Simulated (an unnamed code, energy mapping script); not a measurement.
# Spin model of TiI2 in the CdI2 structure from collinear orders, part 3 of 3

Aim: the exchange couplings of TiI2 in the CdI2 structure from the energies of a few collinear orders, and the ordering temperature that they give.

PBE with U on Ti d by linear response, ortho-atomic projectors; plane waves, U on orthogonalised atomic orbitals unless named otherwise, collinear spin, no spin–orbit coupling.

So far. Step 10 (Order 7: parallel, cell D of 6 atoms): The run ends ferromagnetic. For each magnetic atom its energy differs from the parallel run of the first cell by -0.04 meV, an error that one common reference would have brought in. Step 11 (Compensated +− start in cell D (6 atoms)): The run ends antiferromagnetic, 0.01 meV a magnetic atom below the parallel order of its cell.

## Step 12: Run 9 (parallel; cell E, 9 atoms)

Level of this step: PBE with U = 4.21 eV on Ti d, ortho-atomic projectors (unnamed code).

A new cell needs its own zero of energy.

Contents of input.yaml:

```yaml
crystal:
  lattice:
    - [4.214663936, 0.0, 0.0]
    - [-2.107331968, 3.650006037, 0.0]
    - [0.0, 0.0, 20.053172625]
  atoms:
    - { symbol: Ti, position: [0.0, 0.0, 0.0], spin: 1.0 }
    - { symbol: Ti, position: [0.0, 0.0, 0.333333333], spin: 1.0 }
    - { symbol: Ti, position: [0.0, 0.0, 0.666666667], spin: 1.0 }
    - { symbol: I, position: [0.333333333, 0.666666667, 0.082642206] }
    - { symbol: I, position: [0.333333333, 0.666666667, 0.41597554] }
    - { symbol: I, position: [0.333333333, 0.666666667, 0.749308873] }
    - { symbol: I, position: [0.666666667, 0.333333333, 0.250691127] }
    - { symbol: I, position: [0.666666667, 0.333333333, 0.58402446] }
    - { symbol: I, position: [0.666666667, 0.333333333, 0.917357794] }
magnetization:
  spin_polarized: true
kpoints:
  mp_grid: { grid: [7, 7, 2] }
hamiltonian:
  xc: pbe
  hubbard:
    sites:
      - { species: Ti, l: d, u_eff: 4.21 }
      - { site: 0, l: d, u_eff: 4.21, starting_ns: [{ spin: up, occupation_matrix: ti1_major }, { spin: down, occupation_matrix: ti1_minor }] }
      - { site: 1, l: d, u_eff: 4.21, starting_ns: [{ spin: up, occupation_matrix: ti1_major }, { spin: down, occupation_matrix: ti1_minor }] }
      - { site: 2, l: d, u_eff: 4.21, starting_ns: [{ spin: up, occupation_matrix: ti1_major }, { spin: down, occupation_matrix: ti1_minor }] }
    projectors: ortho-atomic
    occupation_matrices:
      ti1_major:
        matrix:
          - [0.036, 0.0, 0.0, 0.0, 0.0]
          - [0.0, 0.568, 0.0, 0.0, -0.422]
          - [0.0, 0.0, 0.568, -0.422, 0.0]
          - [0.0, 0.0, -0.422, 0.566, 0.0]
          - [0.0, -0.422, 0.0, 0.0, 0.566]
      ti1_minor:
        matrix:
          - [0.027, 0.0, 0.0, 0.0, 0.0]
          - [0.0, 0.083, 0.0, 0.0, 0.045]
          - [0.0, 0.0, 0.083, 0.045, 0.0]
          - [0.0, 0.0, 0.045, 0.057, 0.0]
          - [0.0, 0.045, 0.0, 0.0, 0.057]
scf:
  occupations: { method: fermi_dirac, width: 0.05 }
output:
  eigenvalues: true
```

Started as:

```
> dft run input.yaml --threads 4 --pin off --max-ram 8192MiB --backend cpu --events-out ev --progress --plain --runs-dir out
```

Numbers of over 12 decimals in the logs are rounded to 6 here.

The log of the run:

```text
[...]
Crystal: 9 atoms, lattice volume = 308.489 Å³
Basis set: ecut = 420 eV, 6025 PW (Γ)
Bands: 85, of which v1, the nominal top of the filled ones, is band 69 counted from 1 (68 counted from 0)
Symmetry: 36 space group operations
[...]
k-points: 16 of 98
[...]
Starting moments: Σ|m| = 3 μB on 3 of 9 sites
[...]
k-point 0 ↑: bands = [... 65 lower, 5.6818, 5.6818, 5.6818, 5.6818, 5.7883, 5.7883, 6.0601, 9.5204, ... 12 higher]
  k-point 1 ↑: bands = [... 65 lower, 5.6415, 5.7070, 5.7070, 5.7546, 5.7546, 5.7546, 5.7546, 9.5151, ... 12 higher]
  k-point 2 ↑: bands = [... 65 lower, 5.5021, 5.6422, 5.6692, 5.8358, 5.9297, 5.9383, 5.9517, 9.6726, ... 12 higher]
  k-point 15 ↓: bands = [... 65 lower, 5.1734, 10.5021, 10.5021, 10.5812, 10.8436, 10.8436, 11.0437, 11.1635, ... 12 higher]
Occupation matrices written to <dir>
[key lines of the parts left out:]
SCF converged after 14 iterations
Magnetization: 6.0000 μB (72.0000 up, 66.0000 down)
Free energy (F): -52577.506729 eV
Fermi energy:    7.905289 eV
```

Run time: 21 s. Hardware: 4 threads of Arm Neoverse V1, shared host; peak memory 1.3 GiB.

The run ends ferromagnetic. For each magnetic atom its energy differs from the parallel run of the first cell by -0.05 meV, an error that one common reference would have brought in.

## Step 13: Order 10: uncompensated ++−, cell E of 9 atoms

This order reverses 0 of the 6 neighbours at 4.21 Å, 1.33 of the 2 neighbours at 6.68 Å and 0 of the 6 neighbours at 7.30 Å, counted for an average magnetic atom.

input.yaml: that of step 12 with these lines changed.

```diff
@@ -8,3 +8,3 @@
     - { symbol: Ti, position: [0.0, 0.0, 0.333333333], spin: 1.0 }
-    - { symbol: Ti, position: [0.0, 0.0, 0.666666667], spin: 1.0 }
+    - { symbol: Ti, position: [0.0, 0.0, 0.666666667], spin: -1.0 }
     - { symbol: I, position: [0.333333333, 0.666666667, 0.082642206] }
@@ -26,3 +26,3 @@
       - { site: 1, l: d, u_eff: 4.21, starting_ns: [{ spin: up, occupation_matrix: ti1_major }, { spin: down, occupation_matrix: ti1_minor }] }
-      - { site: 2, l: d, u_eff: 4.21, starting_ns: [{ spin: up, occupation_matrix: ti1_major }, { spin: down, occupation_matrix: ti1_minor }] }
+      - { site: 2, l: d, u_eff: 4.21, starting_ns: [{ spin: up, occupation_matrix: ti1_minor }, { spin: down, occupation_matrix: ti1_major }] }
     projectors: ortho-atomic
```

The log of the run:

```text
[...]
Crystal: 9 atoms, lattice volume = 308.489 Å³
Basis set: ecut = 420 eV, 6025 PW (Γ)
Bands: 85, of which v1, the nominal top of the filled ones, is band 69 counted from 1 (68 counted from 0)
Symmetry: 12 space group operations
[...]
k-points: 16 of 98
[...]
Starting moments: Σ|m| = 3 μB on 3 of 9 sites
[...]
k-point 0 ↑: bands = [... 65 lower, 5.6834, 5.6834, 5.7900, 5.7900, 6.0533, 9.5205, 9.5321, 10.2293, ... 12 higher]
  k-point 1 ↑: bands = [... 65 lower, 5.7192, 5.7549, 5.7549, 5.7574, 5.7574, 9.5206, 9.5321, 10.2409, ... 12 higher]
  k-point 2 ↑: bands = [... 65 lower, 5.5792, 5.6585, 5.8775, 5.9347, 5.9415, 9.6912, 9.7291, 10.1018, ... 12 higher]
  k-point 15 ↓: bands = [... 65 lower, 5.1196, 5.9486, 6.0383, 9.7135, 10.1299, 10.3698, 10.5297, 10.5547, ... 12 higher]
Occupation matrices written to <dir>
[key lines of the parts left out:]
SCF converged after 15 iterations
Magnetization: 2.0000 μB (70.0000 up, 68.0000 down)
Free energy (F): -52577.506751 eV
Fermi energy:    7.902076 eV
```

Run time: 26 s. Hardware: 4 threads; peak memory 1.4 GiB.

The run ends ferrimagnetic, 0.01 meV a magnetic atom below the parallel order of its cell.

## Step 14: The fit

Each energy difference is a sum of couplings weighted by the pairs that the order reverses. A few near shells are fitted to the differences by least squares. Energies are those extrapolated to zero occupation width, not the free energies F.

The orders that converged (zero: parallel moments in the same cell):

```
                      order  atoms  energy (meV a magnetic atom)  moments (μB)  moments kept as typed  opposed neighbours at 4.21, 6.68, 7.30 Å
         parallel in cell A      6                          0.00          1.73                    yes                                   0, 0, 0
   compensated +− in cell A      6                         -6.22          1.71                    yes                                   4, 0, 4
         parallel in cell B      6                          0.00          1.73                    yes                                   0, 0, 0
   compensated +− in cell B      6                         -6.20          1.71                    yes                                   4, 2, 4
         parallel in cell C      9                          0.00          1.73                    yes                                   0, 0, 0
uncompensated ++− in cell C      9                         -5.29  1.71 to 1.72                    yes                                   4, 0, 0
         parallel in cell D      6                          0.00          1.73                    yes                                   0, 0, 0
   compensated +− in cell D      6                         -0.01          1.73                    yes                                   0, 2, 0
         parallel in cell E      9                          0.00          1.73                    yes                                   0, 0, 0
uncompensated ++− in cell E      9                         -0.01          1.73                    yes                                0, 1.33, 0
```

Couplings from the energies, with E = −Σ J e·e over ordered pairs:

```
 pair  distance (Å)  neighbours   J (meV)
Ti–Ti          4.21           6    -0.662
Ti–Ti          6.68           2  -0.00118
Ti–Ti          7.30           6    -0.114
```

These orders cannot tell some unfitted shells from fitted ones: the value at 4.21 Å holds J(4.21) + J(8.43) and the value at 7.30 Å holds J(7.30) − J(8.43); other unfitted shells add to the values wholly or in part.

Adding the shell at 7.90 Å gives -0.66, 0.0016, -0.12 and -7.0e-4 meV and a mean-field temperature of 12.0 K.

Limits of this fit: couplings between layers, chains or clusters are absent from the fit or under 2 % of the largest, so temperatures below mark short-range order; it ranks the two lowest orders otherwise than their energies do.

In mean field these couplings order at 12.0 K, and give a Curie–Weiss temperature of -36.0 K.

## Step 15: Finite temperature

Mean field ignores fluctuations and overstates the ordering temperature, so the model is also sampled. The heat capacity peaks where order sets in.

Classical unit spins with these couplings on 10×6×6 copies of a cell that holds the lowest order (720 spins), heat-bath sweeps, cooled from random directions, 1435 sweeps to settle and 4305 measured at each temperature, averaged over 4 runs.

```
T (K)  heat capacity (k_B a spin)
 1.44                        1.02
 2.47                        1.17
 3.49                        1.71
 4.00                        1.18
 5.03                        0.77
 6.05                        0.61
 7.59                        0.49
 8.61                        0.44
 9.64                        0.40
 10.7                        0.37
 12.2                        0.32
 13.2                        0.31
```

The smoothed heat capacity has a broad peak at 3.3 K. Uncoupled layers or chains point independently, so no order parameter of the whole is shown.

## Step 16: Against another level

The first set of orders, under PBE+U (3 eV), took 14 min of CPU time summed over its finished orders (seed run apart), these 14 min, beside 12 min for the response run.

```
                           quantity  this set  first set
                   J at 4.21 Å, meV    -0.662     -0.956
                   J at 6.68 Å, meV  -0.00118    0.00708
                   J at 7.30 Å, meV    -0.114     -0.187
ordering temperature, mean field, K      12.0       17.8
 heat-capacity peak, Monte Carlo, K       3.3        5.3
```

The coupling that led in the first set goes from -0.956 to -0.662 meV.

## Step 17: What came out

- lowest order tried: compensated +− in cell A
- largest fitted value (a combination of shells), Ti–Ti at 4.21 Å: -0.662 meV
- ordering temperature, mean field: 12.0 K
- heat-capacity peak, Monte Carlo: 3.3 K

What this shows: Of the orders tried, TiI2 in the CdI2 structure prefers the order “compensated +− in cell A” under PBE+U (4.21 eV, computed), with 4 of 6 neighbours at 4.21 Å, 0 of 2 neighbours at 6.68 Å and 4 of 6 neighbours at 7.30 Å opposed. The next opposed order lies only 0.01 meV higher, so the two are not resolved. The coupling at 4.21 Å is 0.69 times that of the first set, at 1.9 times the CPU time. The largest fitted value is -0.66 meV, at 4.21 Å. It is a combination of shells that these orders cannot split, so neither its size nor its sign can be laid on that pair alone. The orders also reverse pairs at 7.90 and 8.43 Å, which are not fitted, so the fitted values hold their part too. With 5 differences for 3 couplings the fit misses by 0.0084 meV at most, a small part of the spread. In the fitted orders moments change by up to 1.3 % against the parallel run of the same cell, so their size stays put. The fitted couplings above 2 % of the largest link the moments within layers only, where isotropic couplings give no order above 0 K. The peak at 3.3 K marks where short-range order sets in on this finite lattice; real ordering needs anisotropy or weaker couplings in the other directions. The Curie–Weiss temperature is 11 times the peak temperature in size, a mark of frustration. The cell was built from a prototype and relaxed; a distortion that needs a larger cell, or another structure that the compound may prefer, is not captured.

[Logs and program files are shortened in this print: banners, set-up blocks, solver, clock and traceback lines can be left out without a mark of their own.]

[Logs are printed without paths, hosts, clocks, repeated set-up lines and the standing remarks that a program may print on its own settings, such as how far it seeks lower states.]

[Hosts, paths, dates, database ids (printed as entryN), source tags and the programs' standing remarks are cut or masked in the printed files.]

[Where a cell is said to come from a database of computed structures, the database is the Materials Project.]
